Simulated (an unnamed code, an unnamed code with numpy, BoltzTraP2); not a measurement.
**Carriers in Cu3SeCl (invented, antiperovskite type)**

How do electrons and holes move in Cu3SeCl (invented, antiperovskite type)? Find the band edges, their curvature and the transport coefficients against doping.

Program: the unnamed code. Level of theory: DFT PBEsol, scalar-relativistic, plane waves, PAW. Results are calculated unless marked as measured.

Most raw output is cut from this account.

### 1. Set-up

The structure is cubic, space group Pm-3m (No. 221). Conventional cell: a = 5.500 Å, b = 5.500 Å, c = 5.500 Å, α = 90.00°, β = 90.00°, γ = 90.00°. Cl has 12 Cu at 3.89 Å nearest. Nearest to Se lie 6 Cu at 2.75 Å. Cu has 2 Se at 2.75 Å nearest. Farther neighbours and most contacts between anions are not listed.

### 2. A first look on a coarse mesh

A cheap first run: it tells metal from semiconductor and sets the mesh and the occupations of what follows.

Contents of input.yaml:

```yaml
crystal:
  lattice:
    - [5.5, 0.0, 0.0]
    - [0.0, 5.5, 0.0]
    - [0.0, 0.0, 5.5]
  atoms:
    - { symbol: Cl, position: [0.0, 0.0, 0.0] }
    - { symbol: Se, position: [0.5, 0.5, 0.5] }
    - { symbol: Cu, position: [0.5, 0.5, 0.0] }
    - { symbol: Cu, position: [0.5, 0.0, 0.5] }
    - { symbol: Cu, position: [0.0, 0.5, 0.5] }
kpoints:
  mp_grid: { grid: [4, 4, 4] }
hamiltonian:
  xc: pbesol
scf:
  occupations: { method: gaussian, width: 0.1 }
output:
  forces: true
  stress: true
  eigenvalues: true
```

Started as:

```bash
dft run input.yaml --threads 4 --pin off --max-ram 9216MiB --backend cpu --events-out ev --progress --plain --runs-dir out
```

Elapsed: 1.7 s, on 4 threads of Intel Xeon Platinum 8375C at 2.90GHz (Ice Lake), shared host; peak memory 0.58 GiB.

Numbers from this step:

```yaml
free_energy: -26246.5853 eV
energy_at_zero_smearing: -26246.5833 eV
smearing_term_ts: 0.004145 eV
pressure: -9.547 GPa
energy_per_atom: -5249.3167 eV
volume_per_atom: 33.28 Å³
gap_on_the_ground_state_mesh: 0.07207 eV, by band count; the smearing spans it, so the run counts as metallic
```

The cell starts stretched (-9.5 GPa), and the mesh shows a gap of 0.07 eV.

### 3. Rough relaxation

The start is far from rest, so a rough relaxation on the coarse mesh comes first.

Changes to input.yaml since step 2:

```diff
@@ -21 +21,6 @@
   eigenvalues: true
+relax:
+  adjacent_minimum: "off"
+  f_tol: 0.05
+  max_steps: 80
+  cell: { stress_tol: 0.5 }
```

It took 14 s on 4 threads; peak memory 0.61 GiB.

The steps of the relaxation:

```tsv
step	energy less that of the first step (eV)	largest force component (eV/Å)	pressure (GPa)	volume (Å³)
1	0.0000	0.0000	-9.55	166.38
2	-1.4510	0.0000	-10.32	143.21
3	-2.7837	0.0000	-9.65	122.30
4	-3.7319	0.0000	-5.54	103.53
5	-3.8079	0.0000	6.26	86.79
6	-3.9222	0.0000	-1.03	94.93
7	-3.9273	0.0000	-0.04	93.55
8*	-3.9170	0.0000	-0.09	93.55
```

Relaxation steps marked * repeat the geometry before them on a plane-wave basis chosen anew for their cell, so energy and pressure can jump there.

The run keeps the 48 symmetry operations that it works with, so distortions that break them were not tested.

```tsv
cell as run	before	after	change
a (Å)	5.500	4.540	-17.5 %
b (Å)	5.500	4.540	-17.5 %
c (Å)	5.500	4.540	-17.5 %
volume (Å³/atom)	33.28	18.71	-43.8 %
```

Final coordinates:

```xyz
5
Lattice="4.5396 0.0000 0.0000 0.0000 4.5396 0.0000 0.0000 0.0000 4.5396" Properties=species:S:1:pos:R:3 pbc="T T T"
Cl    0.0000    0.0000    0.0000
Se    2.2698    2.2698    2.2698
Cu    2.2698    2.2698    0.0000
Cu    2.2698    0.0000    2.2698
Cu    0.0000    2.2698    2.2698
```

Numbers from this step:

```
free energy                         : -26250.5023 eV
pressure                            : -0.08862 GPa
energy per atom                     : -5250.1005 eV
volume per atom                     : 18.71 Å³
VBM k                               : 0, -0.5, -0.5
CBM k                               : 0, -0.5, -0.5
gap on the ground-state mesh        : 1.508 eV
direct gap on the ground-state mesh : 1.508 eV
```

The relaxation ends with a pressure of -0.09 GPa.

### 4. Relaxing the structure

Band edges move by tens of meV for each per cent of volume, so cell and ions are relaxed before anything is read from the bands.

Contents of input.yaml:

```yaml
crystal:
  lattice:
    - [4.5396297542, 0.0, 0.0]
    - [0.0, 4.5396297542, 0.0]
    - [0.0, 0.0, 4.5396297542]
  atoms:
    - { symbol: Cl, position: [0.0, 0.0, 0.0] }
    - { symbol: Se, position: [0.5, 0.5, 0.5] }
    - { symbol: Cu, position: [0.5, 0.5, 0.0] }
    - { symbol: Cu, position: [0.5, 0.0, 0.5] }
    - { symbol: Cu, position: [0.0, 0.5, 0.5] }
kpoints:
  mp_grid: { grid: [6, 6, 6] }
hamiltonian:
  xc: pbesol
scf:
  occupations: { method: gaussian, width: 0.02 }
output:
  forces: true
  stress: true
  eigenvalues: true
  write_density: true
  write_potential: true
  elf: true
  volumetric_format: npy
relax:
  adjacent_minimum: "off"
  f_tol: 0.005
  max_steps: 80
  cell: { stress_tol: 0.05 }
```

Run time: 7.7 s. Hardware: 4 threads; peak memory 0.54 GiB.

Little changed from the start: no atom moved by 0.005 Å and no cell edge by 0.1 %.

This step gave:

| Quantity | Value |
| --- | --- |
| free energy | -26250.5021 eV |
| pressure | 8.07e-4 GPa |
| energy per atom | -5250.1004 eV |
| volume per atom | 18.68 Å³ |
| gap on the ground-state mesh | 1.510 eV |
| direct gap on the ground-state mesh | 1.510 eV |

ELF in the ac plane at fractional y = 0.500, with atoms of Se and Cu within 0.2 Å of it. It is the smooth field of the valence electrons, not physical close to the nuclei.

Ten even steps from '0' (0.03) to '9' (0.84), each cell a mean:
```
00011267421000
00011122211000
00011222221100
11124677654111
21136888885212
53137865786224
95138721587227
84138842687226
32137887886212
11125788764111
11112333332111
00011111111000
00011245311000
00011389521000
```
Columns run along a (4.5 Å), rows up along c (4.5 Å). Atoms in or near the plane, at fractional coordinates: Se at (0.50, 0.50), Cu at (0.50, 0.00), Cu at (0.00, 0.50).

Valence density in the ac plane at fractional y = 0.500, with atoms of Se and Cu within 0.2 Å of it. It is the smooth field of the valence electrons, not physical close to the nuclei.

Values in e/Å³, 14 rows by 14 columns, each cell a mean:
```
 0  0  0  0  0  3 19 29 10  2  0  0  0  0
 0  0  0  0  0  1  4  5  2  1  0  0  0  0
 0  0  0  0  0  0  1  1  1  0  0  0  0  0
 0  0  0  0  0  0  1  1  1  0  0  0  0  0
 2  1  0  0  0  1  2  2  1  1  0  0  1  2
17  7  1  0  1  2  8 11  5  1  1  1  2 10
49 17  2  1  1  4 21 32 11  2  1  1  5 29
31 12  2  1  1  3 14 21  8  2  1  1  4 19
 5  2  1  0  1  1  3  4  2  1  0  0  1  3
 1  0  0  0  0  1  1  1  1  0  0  0  0  0
 0  0  0  0  0  0  1  1  0  0  0  0  0  0
 0  0  0  0  0  1  2  2  1  0  0  0  0  0
 0  0  0  0  0  2 12 17  7  1  0  0  0  0
 0  0  0  0  1  5 31 49 17  2  0  0  0  0
```
Columns run along a (4.5 Å), rows up along c (4.5 Å). Atoms in or near the plane, at fractional coordinates: Se at (0.50, 0.50), Cu at (0.50, 0.00), Cu at (0.00, 0.50).

Electrostatic potential energy in the ac plane at fractional y = 0.500, with atoms of Se and Cu within 0.2 Å of it. With pseudopotentials it is smooth inside the atoms' cores, unlike the true potential.

Values in eV, 14 rows by 14 columns, each cell a mean:
```
 13  13  13  10   1 -25 -42 -44 -38 -13   6  11  13  13
 13  13  12  11   6  -8 -26 -30 -20  -1   9  12  13  13
 11  12  12  11   9   5  -2  -4   1   7  10  12  12  11
  5   7   9  10   9   5   0  -2   2   7  10  10   9   6
-17  -9   3   8   5  -5 -11 -11 -10  -1   7   7  -1 -13
-41 -33 -10   4  -3 -12  -6  -3  -9 -10   2   1 -20 -38
-44 -41 -20   1  -7 -10   0   2  -3 -11  -2  -4 -30 -44
-44 -38 -16   2  -5 -11  -2   0  -6 -11   0  -2 -26 -42
-29 -19  -1   6   2 -10 -11 -10 -12  -5   5   5  -8 -25
 -1   3   8  10   8   2  -5  -7  -3   5   9   9   6   1
 10  10  11  11  10   6   2   1   4   8  10  11  11  10
 13  13  12  11   8  -1 -16 -20 -10   3   9  12  12  13
 13  13  13  10   3 -19 -38 -41 -33  -9   7  12  13  13
 13  13  13  10  -1 -29 -44 -44 -41 -17   5  11  13  13
```
Columns run along a (4.5 Å; values clipped at the 3rd and 97th percentile), rows up along c (4.5 Å). Atoms in or near the plane, at fractional coordinates: Se at (0.50, 0.50), Cu at (0.50, 0.00), Cu at (0.00, 0.50).

### 5. Tight relaxation

The runs that follow take small differences, which need a base closer to rest than an ordinary relaxation gives.

Contents of input.yaml:

```yaml
crystal:
  lattice:
    - [4.536791016, 0.0, 0.0]
    - [0.0, 4.536791016, 0.0]
    - [0.0, 0.0, 4.536791016]
  atoms:
    - { symbol: Cl, position: [0.0, 0.0, 0.0] }
    - { symbol: Se, position: [0.5, 0.5, 0.5] }
    - { symbol: Cu, position: [0.5, 0.5, 0.0] }
    - { symbol: Cu, position: [0.5, 0.0, 0.5] }
    - { symbol: Cu, position: [0.0, 0.5, 0.5] }
kpoints:
  mp_grid: { grid: [6, 6, 6] }
hamiltonian:
  xc: pbesol
scf:
  occupations: { method: fixed }
output:
  forces: true
  stress: true
  eigenvalues: true
relax:
  adjacent_minimum: "off"
  f_tol: 0.001
  max_steps: 60
  cell: { stress_tol: 0.01 }
```

Elapsed: 3.3 s, on 4 threads; peak memory 0.53 GiB; 11 s of CPU time.

Little changed from the start: no atom moved by 0.005 Å and no cell edge by 0.1 %.

This step gave:

- pressure: 8.08e-4 GPa

### 6. Band mesh and path

A mesh of 12×12×12 points at fixed density shows where the extrema lie and feeds the interpolation.

input.yaml, the sections that differ from step 5:

```yaml
kpoints:
  mp_grid: { grid: [6, 6, 6] }
  band_path:
    path:
      - [[0.0, 0.0, 0.0], [0.0, 0.5, 0.0], [0.5, 0.5, 0.0], [0.0, 0.0, 0.0], [0.5, 0.5, 0.5], [0.0, 0.5, 0.0]]
      - [[0.5, 0.5, 0.5], [0.5, 0.5, 0.0]]
    npoints: 8
scf:
  occupations: { method: gaussian, width: 0.01 }
  n_extra_bands: 11
output:
  eigenvalues: true
  boltztrap: { nscf_kmesh: [12, 12, 12] }
checkpoint:
  read: start.run
  write: ck
  compress: false
  write_wavefunctions: false
  write_every: 100000
# crystal, hamiltonian: as in step 5
# relax: removed
```

It took 6 s on 4 threads; peak memory 0.55 GiB; 21 s of CPU time.

The electronic bands at the labelled points (eV, zero at the Fermi level of the run; v1 is the highest filled band, c1 the lowest empty one):

```tsv
point	v4	v3	v2	v1	c1	c2	c3	c4
Γ	-2.05	-2.05	-2.05	-1.85	0.77	1.26	1.26	7.65
halfway	-1.92	-1.86	-1.86	-1.83	1.46	1.50	2.75	5.56
X	-1.79	-1.70	-1.70	-1.64	1.78	2.11	4.32	4.86
halfway	-1.60	-1.51	-1.41	-0.99	1.31	2.45	3.56	4.74
M	-1.48	-1.26	-0.76	-0.76	0.76	0.95	4.19	4.19
halfway	-1.79	-1.67	-1.58	-1.27	1.43	2.78	3.08	4.13
Γ	-2.05	-2.05	-2.05	-1.85	0.77	1.26	1.26	7.65
halfway	-1.93	-1.24	-1.24	-1.16	3.16	3.16	3.22	3.42
R	-1.96	-1.12	-1.12	-1.12	3.16	3.16	3.16	6.46
halfway	-1.85	-1.26	-1.02	-0.94	2.60	2.88	3.23	3.36
X	-1.79	-1.70	-1.70	-1.64	1.78	2.11	4.32	4.86
jump to R	-1.96	-1.12	-1.12	-1.12	3.16	3.16	3.16	6.46
halfway	-1.90	-1.20	-0.94	-0.94	2.10	2.92	3.51	3.51
M	-1.48	-1.26	-0.76	-0.76	0.76	0.95	4.19	4.19
```

On this path the gap is direct, 1.51 eV, with the valence top at M and the conduction bottom at M.

### 7. Curvature at the band edges

Central differences along 13 directions give the curvature at each extremum. Two step lengths are used, which the caption names.

input.yaml, the sections that differ from step 6:

```yaml
kpoints:
  mp_grid: { grid: [6, 6, 6] }
output:
  eigenvalues: true
  eigenstates:
    kpoints:
      - [0.0, -0.5, -0.5]
      - [0.005776422, -0.5, -0.5]
      - [0.0, -0.494223578, -0.5]
      - [0.0, -0.5, -0.494223578]
      - [0.004084547, -0.495915453, -0.5]
      - [0.004084547, -0.504084547, -0.5]
      - [0.004084547, -0.5, -0.495915453]
      - [0.004084547, -0.5, -0.504084547]
      [... 151 more points cut here ...]
# crystal, hamiltonian, scf, checkpoint: as in step 6
```

Elapsed: 7.3 s, on 4 threads; peak memory 0.69 GiB; 28 s of CPU time.

Numbers from this step:

| Property | Result |
| --- | --- |
| gap | 1.510 eV |
| least direct gap at the extrema | 1.510 eV |

Principal masses from central differences at 0.008 and 0.03 1/Å; none where several bands meet, where no mass tensor could be fitted or where the gap at the point is too small for a parabola. Band extrema:

```tsv
band	point	k1	k2	k3	valleys in the zone	degeneracy	E - E_VBM (eV)	direct gap there (eV)	m1 (m_e)	m2 (m_e)	m3 (m_e)	DOS mass of one valley (m_e)	conductivity mass (m_e)	non-parabolicity (1/eV)
conduction	M	0	-0.5	-0.5	3	1	1.51	1.51	0.169	0.705	0.705	0.438	0.343	-
conduction	Γ	0	0	0	1	1	1.52	2.612	0.333	0.333	0.333	0.333	0.333	-
valence	M	0	-0.5	-0.5	3	2	0	1.51	-	-	-	-	-	-
```

Cartesian directions of the cell. Directional masses, by row:

```tsv
band	point	branch from the edge	offset from the edge (eV)	m along 100 (m_e)	m along 010 (m_e)	m along 001 (m_e)	m along 110 (m_e)	m along 101 (m_e)	m along 011 (m_e)	m along 111 (m_e)
conduction	M	1	0	0.168	0.69	0.69	0.273	0.273	0.695	0.347
conduction	Γ	1	0	0.333	0.333	0.333	0.333	0.333	0.333	0.333
valence	M	1	0	1.94	2.08	2.08	2.02	2.02	1.82	1.86
valence	M	2	0	1.94	0.311	0.311	0.535	0.535	0.316	0.438
```

The band alignment (eV, zero at the valence-band maximum):

```tsv
	energy (eV)
conduction M	1.51
conduction Γ	1.52
valence M	0.00
valence M	0.00
```

The refined gap is 1.510 eV, within a few meV of the value on the ground-state mesh.

### 8. Transport from the interpolated bands

Boltzmann transport with one relaxation time: doping only moves the chemical potential, and τ drops out of the Seebeck and Hall coefficients.

This step: DFT PBEsol, scalar-relativistic, plane waves, PAW (unnamed code with numpy post-processing).

Numbers from this step:

| Quantity | Value |
| --- | --- |
| hole density-of-states mass at 300 K | 5 m_e, all valleys |
| electron density-of-states mass at 300 K | 0.938 m_e, all valleys; rough where light |
| gap used | 1.510 eV |

(Continued in part 2 of 2.)

[Launcher and loader lines and one remark on files are left out of these logs.]

[Logs are printed without paths, hosts, clocks, repeated set-up lines and the standing remarks that a program may print on its own settings, such as how far it seeks lower states.]

[Hosts, paths, dates, database ids (printed as entryN), source tags and the programs' standing remarks are cut or masked in the printed files.]
